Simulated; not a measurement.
# Elastic response of H4C6Br2O (P2_1/c) (104 atoms), part 2 of 3

Aim: relax H4C6Br2O (P2_1/c) (104 atoms), then change its volume and shape to read moduli from the stress.

Kohn-Sham DFT, PBE+D4, PAW (set soft_2), plane waves.

The cell: 32 H, 48 C, 16 Br and 8 O. The Brillouin zone is sampled at Γ only.

So far. Step 2 (Single point at the start): The r.m.s. force at the start is 0.58 eV/Å. Step 3 (Cell and atoms relaxed): The relaxation converged after 6 steps, with a largest force component of 0.018 eV/Å.

### Step 5. Volume -3 %

The relaxed cell is scaled evenly and the atoms are relaxed again; the stress at the end gives one point of P(V).

input.yaml reads:

```yaml
crystal:
  lattice:
    - [10.99344, 0.00024, -0.0587]
    - [0.00018, 8.50419, -0.00022]
    - [-0.35243, -0.00039, 14.66576]
  atoms:
    [... the 104 atom lines of step 4 ...]
kpoints:
  mp_grid: { grid: [1, 1, 1] }
hamiltonian:
  xc: pbe
  dispersion: d4
scf:
  occupations: { method: fixed }
output:
  forces: true
  eigenvalues: true
  stress: true
relax:
  f_tol: 0.05
  max_steps: 70
```

On the command line:

```console
$ dft run input.yaml --threads 4 --pin off --max-ram 8192MiB --backend cpu --events-out ev --progress --plain --runs-dir out
```

Numbers of over 12 decimals in the logs are rounded to 6 here.

The program printed:

```text
Warning: output.stress: scf.convergence.dr2_threshold = 1e-7 eV (the SCF's general default) is looser than the 1.04e-8 eV advised for a printed stress (1e-10 eV for each atom of the cell: 104). What an SCF threshold leaves in a stress goes as its square root, and in the free energy as the threshold itself, and one threshold admits the most on a small cell: [...]
[...]
Crystal: 104 atoms, lattice volume = 1370.930 Å³
Basis set: ecut = 420 eV, 26777 PW (Γ), exchange–correlation on 150×120×200 points (8 copies of the dense FFT grid, shifted against one another)
Bands: 296, of which v1, the nominal top of the filled ones, is band 192 counted from 1 (191 counted from 0)
Symmetry: 1 space group operations
[...]
k-points: 1
[...]
SCF iter   1: F=—  HF=-61626.123110 eV  |F-HF|=—  |Δ(HF+E_count)|=         —  Δρ=3.22e-3  dr2=1.43e-1  ethr=1.77e-3  ⟨swp⟩=5.0  Hψ=1163  notcnv=0  defer=100
[...]
SCF iter   5: F=—  HF=-61626.110006 eV  |F-HF|=—  |Δ(HF+E_count)|=   2.14e-4  Δρ=5.50e-5  dr2=3.88e-5  ethr=9.45e-8  ⟨swp⟩=2.0  Hψ=390  notcnv=0  defer=102
SCF iter   6: F=-61626.110054 eV  HF=-61626.110056 eV  |F-HF|=1.88e-6  |Δ(HF+E_count)|=   4.99e-5  Δρ=2.11e-5  dr2=7.58e-6  ethr=1.01e-8  ⟨swp⟩=20.0  Hψ=2168  notcnv=0
SCF 1 converged in 6 iterations: F = -61626.110054 eV  dr2 = 7.58e-6
[...]
relax step   1: F+E_penalty+E_count = -61626.11005442 eV  Δ(F+E_penalty+E_count) = +0.000e0 eV  max|allowed force component| = 3.941e-1 eV/Å  Δτ_max = 0.0000 Å  (6 SCF iters, dr2 threshold 6.25e-5 eV, accepted)
[...]
relax step   2: F+E_penalty+E_count = -61626.46681463 eV  Δ(F+E_penalty+E_count) = -3.568e-1 eV  max|allowed force component| = 1.728e-1 eV/Å  Δτ_max = 0.0563 Å  (6 SCF iters, dr2 threshold 9.71e-6 eV, accepted)
[...]
relax step   3: F+E_penalty+E_count = -61626.50573070 eV  Δ(F+E_penalty+E_count) = -3.892e-2 eV  max|allowed force component| = 2.771e-2 eV/Å  Δτ_max = 0.0301 Å  (8 SCF iters, accepted)
SCF converged after 8 iterations
Free energy (F): -61626.505731 eV
[...]
Internal energy: -61626.505731 eV  (E = F + TS)
E sigma→0 (E₀):  -61626.505731 eV
Fermi energy:    1.627788 eV
[...]
Σ components = -61626.505731   (vs F -61626.505731, Δ=0.00e0)
--- Forces (eV/Å), atoms counted from 1 ---
  atom   1  H      0.00263026     0.00446992    -0.00573355
  atom   2  H     -0.00301729     0.00506004     0.00554820
  atom   3  H     -0.00269440    -0.00447176     0.00579485
  atom   4  H      0.00283225    -0.00493549    -0.00543534
[...]
atom 104  O      0.00096533    -0.00891131    -0.02481175
  max |Σ_I F_I| component: 9.45e-5 eV/Å
--- Stress (GPa, compression-positive) ---
        0.367941       0.000466      -0.110147
        0.000466       0.261236       0.000381
       -0.110143       0.000382       0.238991
  P = ⅓ Tr σ = 0.2894 GPa (2.894 kbar)
--- Band table (eV) ---
[...]
--- Relaxed structure (3 steps of the walk, 3 accepted, 0 SCFs on fresh bases) ---
  F+E_penalty+E_count = -61626.50573070 eV   max|allowed force component| = 2.771e-2 eV/Å
  atoms:
    - { symbol: H, position: [0.787706, 0.064267, 0.754764] }
    - { symbol: H, position: [0.212518, 0.314135, 0.745104] }
    - { symbol: H, position: [0.212494, 0.435954, 0.245062] }
    - { symbol: H, position: [0.787868, 0.186095, 0.254942] }
[...]
- { symbol: O, position: [0.572022, 0.560511, 0.249303] }
```

The job ended after 45 s (4 threads of Arm Neoverse V1, shared host; peak memory 1.5 GiB; 2.9 min of CPU time).

The program notes that the SCF threshold is loose for the stress.

The relaxation converged after 3 steps, 0.396 eV below its start, with a largest force component of 0.028 eV/Å.

Volume -3 %: the energy stands 0.0424 eV above that of the reference, at a pressure of 0.289 GPa.

### Step 6. Volume +3 %

The relaxed cell is scaled to another volume.

input.yaml, the sections that differ from step 5:

```yaml
crystal:
  lattice:
    - [11.21559, 0.00024, -0.05989]
    - [0.00018, 8.67603, -0.00022]
    - [-0.35956, -0.00039, 14.96212]
  atoms:
    [... the 104 atom lines of step 4 ...]
# kpoints, hamiltonian, scf, output, relax: as in step 5
```

The program printed:

```text
[...]
Crystal: 104 atoms, lattice volume = 1455.729 Å³
Basis set: ecut = 420 eV, 28435 PW (Γ), exchange–correlation on 150×120×216 points (8 copies of the dense FFT grid, shifted against one another)
Bands: 296, of which v1, the nominal top of the filled ones, is band 192 counted from 1 (191 counted from 0)
Symmetry: 1 space group operations
[...]
k-points: 1
[...]
SCF iter   1: F=—  HF=-61626.134791 eV  |F-HF|=—  |Δ(HF+E_count)|=         —  Δρ=2.83e-3  dr2=8.96e-2  ethr=1.77e-3  ⟨swp⟩=6.0  Hψ=1243  notcnv=0  defer=98
[...]
SCF iter   5: F=—  HF=-61626.140758 eV  |F-HF|=—  |Δ(HF+E_count)|=   2.15e-4  Δρ=5.50e-5  dr2=4.89e-5  ethr=6.24e-8  ⟨swp⟩=2.0  Hψ=390  notcnv=0  defer=102
SCF iter   6: F=-61626.140791 eV  HF=-61626.140789 eV  |F-HF|=2.04e-6  |Δ(HF+E_count)|=   3.05e-5  Δρ=2.00e-5  dr2=7.33e-6  ethr=1.27e-8  ⟨swp⟩=19.0  Hψ=2382  notcnv=0
SCF 1 converged in 6 iterations: F = -61626.140791 eV  dr2 = 7.33e-6
[...]
relax step   1: F+E_penalty+E_count = -61626.14079063 eV  Δ(F+E_penalty+E_count) = +0.000e0 eV  max|allowed force component| = 3.628e-1 eV/Å  Δτ_max = 0.0000 Å  (6 SCF iters, dr2 threshold 6.25e-5 eV, accepted)
[...]
relax step   2: F+E_penalty+E_count = -61626.46301912 eV  Δ(F+E_penalty+E_count) = -3.222e-1 eV  max|allowed force component| = 1.653e-1 eV/Å  Δτ_max = 0.0498 Å  (6 SCF iters, dr2 threshold 8.23e-6 eV, accepted)
[...]
relax step   3: F+E_penalty+E_count = -61626.49692822 eV  Δ(F+E_penalty+E_count) = -3.391e-2 eV  max|allowed force component| = 2.224e-2 eV/Å  Δτ_max = 0.0239 Å  (8 SCF iters, accepted)
SCF converged after 8 iterations
Free energy (F): -61626.496928 eV
[...]
Internal energy: -61626.496928 eV  (E = F + TS)
E sigma→0 (E₀):  -61626.496928 eV
Fermi energy:    1.146177 eV
[...]
Σ components = -61626.496928   (vs F -61626.496928, Δ=0.00e0)
--- Forces (eV/Å), atoms counted from 1 ---
  atom   1  H     -0.00033493    -0.00242445     0.00520200
  atom   2  H      0.00003523    -0.00204803    -0.00527461
  atom   3  H      0.00028202     0.00247859    -0.00511146
  atom   4  H     -0.00025776     0.00224441     0.00533961
[...]
atom 104  O     -0.00030831     0.00382995     0.01334947
  max |Σ_I F_I| component: 1.40e-5 eV/Å
--- Stress (GPa, compression-positive) ---
       -0.320610      -0.000098       0.087751
       -0.000098      -0.204273       0.000065
        0.087756       0.000065      -0.285054
  P = ⅓ Tr σ = -0.2700 GPa (-2.700 kbar)
--- Band table (eV) ---
[...]
--- Relaxed structure (3 steps of the walk, 3 accepted, 0 SCFs on fresh bases) ---
  F+E_penalty+E_count = -61626.49692822 eV   max|allowed force component| = 2.224e-2 eV/Å
  atoms:
    - { symbol: H, position: [0.783054, 0.074548, 0.752663] }
    - { symbol: H, position: [0.217365, 0.324451, 0.747182] }
    - { symbol: H, position: [0.217136, 0.425633, 0.247154] }
    - { symbol: H, position: [0.783086, 0.175689, 0.252910] }
[...]
- { symbol: O, position: [0.571019, 0.552521, 0.247144] }
```

It took 44 s on 4 threads; peak memory 1.6 GiB; 2.8 min of CPU time.

The relaxation converged after 3 steps, 0.356 eV below its start, with a largest force component of 0.022 eV/Å.

Volume +3 %: the energy stands 0.0512 eV above that of the reference, at a pressure of -0.270 GPa.

### Step 7. Volume -6 %

The relaxed cell is scaled to another volume.

Input and log are left out; they have the form of those shown for this kind of step.

Elapsed: 57 s, on 4 threads of Arm Neoverse V1, shared host; peak memory 1.4 GiB.

The relaxation converged after 4 steps, 1.64 eV below its start, with a largest force component of 0.016 eV/Å.

Volume -6 %: the energy stands 0.173 eV above that of the reference, at a pressure of 0.720 GPa.

### Step 8. Volume +6 %

The relaxed cell is scaled to another volume.

Input and log are left out; they have the form of those shown for this kind of step.

It took 56 s on 4 threads of Arm Neoverse V1, shared host; peak memory 1.6 GiB.

The relaxation converged after 4 steps, 1.37 eV below its start, with a largest force component of 0.039 eV/Å.

Volume +6 %: the energy stands 0.141 eV above that of the reference, at a pressure of -0.465 GPa.

### Step 9. Volume -10 %

The relaxed cell is scaled to another volume.

Input and log are left out; they have the form of those shown for this kind of step.

The job ended after 57 s (4 threads of Arm Neoverse V1, shared host; peak memory 1.4 GiB).

The relaxation converged after 4 steps, 4.84 eV below its start, with a largest force component of 0.029 eV/Å.

Volume -10 %: the energy stands 0.547 eV above that of the reference, at a pressure of 1.51 GPa.

### Step 10. Stretched by 1 % along x

The relaxed cell is strained along x alone, which gives the stiffness along x and its coupling to y and z.

input.yaml, the sections that differ from step 6:

```yaml
crystal:
  lattice:
    - [11.21669, 0.00024, -0.0593]
    - [0.00018, 8.59097, -0.00022]
    - [-0.35959, -0.00039, 14.81542]
  atoms:
    [... the 104 atom lines of step 4 ...]
# kpoints, hamiltonian, scf, output, relax: as in step 6
```

The program printed:

```text
[...]
Crystal: 104 atoms, lattice volume = 1427.464 Å³
Basis set: ecut = 420 eV, 27951 PW (Γ), exchange–correlation on 150×120×200 points (8 copies of the dense FFT grid, shifted against one another)
Bands: 296, of which v1, the nominal top of the filled ones, is band 192 counted from 1 (191 counted from 0)
Symmetry: 1 space group operations
[...]
k-points: 1
[...]
SCF iter   1: F=—  HF=-61626.412974 eV  |F-HF|=—  |Δ(HF+E_count)|=         —  Δρ=2.90e-3  dr2=1.00e-1  ethr=1.77e-3  ⟨swp⟩=6.0  Hψ=1241  notcnv=0  defer=100
[...]
SCF iter   5: F=—  HF=-61626.413284 eV  |F-HF|=—  |Δ(HF+E_count)|=   2.15e-4  Δρ=5.40e-5  dr2=4.52e-5  ethr=7.12e-8  ⟨swp⟩=2.0  Hψ=390  notcnv=0  defer=102
SCF iter   6: F=-61626.413321 eV  HF=-61626.413321 eV  |F-HF|=3.49e-7  |Δ(HF+E_count)|=   3.71e-5  Δρ=2.12e-5  dr2=8.52e-6  ethr=1.18e-8  ⟨swp⟩=19.0  Hψ=2354  notcnv=0
SCF 1 converged in 6 iterations: F = -61626.413321 eV  dr2 = 8.52e-6
[...]
relax step   1: F+E_penalty+E_count = -61626.41332125 eV  Δ(F+E_penalty+E_count) = +0.000e0 eV  max|allowed force component| = 2.740e-1 eV/Å  Δτ_max = 0.0000 Å  (6 SCF iters, dr2 threshold 6.25e-5 eV, accepted)
[...]
relax step   2: F+E_penalty+E_count = -61626.52119608 eV  Δ(F+E_penalty+E_count) = -1.079e-1 eV  max|allowed force component| = 8.085e-2 eV/Å  Δτ_max = 0.0381 Å  (6 SCF iters, dr2 threshold 4.69e-6 eV, accepted)
[...]
relax step   3: F+E_penalty+E_count = -61626.53223643 eV  Δ(F+E_penalty+E_count) = -1.104e-2 eV  max|allowed force component| = 1.703e-2 eV/Å  Δτ_max = 0.0262 Å  (7 SCF iters, accepted)
SCF converged after 7 iterations
Free energy (F): -61626.532236 eV
[...]
Internal energy: -61626.532236 eV  (E = F + TS)
E sigma→0 (E₀):  -61626.532236 eV
Fermi energy:    1.296814 eV
[...]
Σ components = -61626.532236   (vs F -61626.532236, Δ=0.00e0)
--- Forces (eV/Å), atoms counted from 1 ---
  atom   1  H     -0.00223807    -0.00160549     0.00138730
  atom   2  H      0.00190223    -0.00100352    -0.00156933
  atom   3  H      0.00221528     0.00161083    -0.00128646
  atom   4  H     -0.00212131     0.00124207     0.00157481
[...]
atom 104  O     -0.00307279    -0.00123420     0.00237585
  max |Σ_I F_I| component: 4.41e-5 eV/Å
--- Stress (GPa, compression-positive) ---
       -0.238933       0.000095       0.074362
        0.000095      -0.046180       0.000104
        0.074368       0.000104      -0.132062
  P = ⅓ Tr σ = -0.1391 GPa (-1.391 kbar)
--- Band table (eV) ---
[...]
--- Relaxed structure (3 steps of the walk, 3 accepted, 0 SCFs on fresh bases) ---
  F+E_penalty+E_count = -61626.53223643 eV   max|allowed force component| = 1.703e-2 eV/Å
  atoms:
    - { symbol: H, position: [0.784041, 0.070000, 0.753579] }
    - { symbol: H, position: [0.216307, 0.319907, 0.746260] }
    - { symbol: H, position: [0.216141, 0.430190, 0.246246] }
    - { symbol: H, position: [0.784131, 0.180265, 0.253817] }
[...]
- { symbol: O, position: [0.571539, 0.557604, 0.247657] }
```

Wall time 45 s (4 threads); peak memory 1.5 GiB.

The relaxation converged after 3 steps, 0.119 eV below its start, with a largest force component of 0.017 eV/Å.

Stretched by 1 % along x: the energy stands 0.0159 eV above that of the reference, at a pressure of -0.139 GPa.

(Continued in part 3 of 3.)

[Logs are printed without paths, hosts, clocks, repeated set-up lines and the standing remarks that a program may print on its own settings, such as how far it seeks lower states.]

[Hosts, paths, dates, database ids (printed as entryN), source tags and the programs' standing remarks are cut or masked in the printed files.]
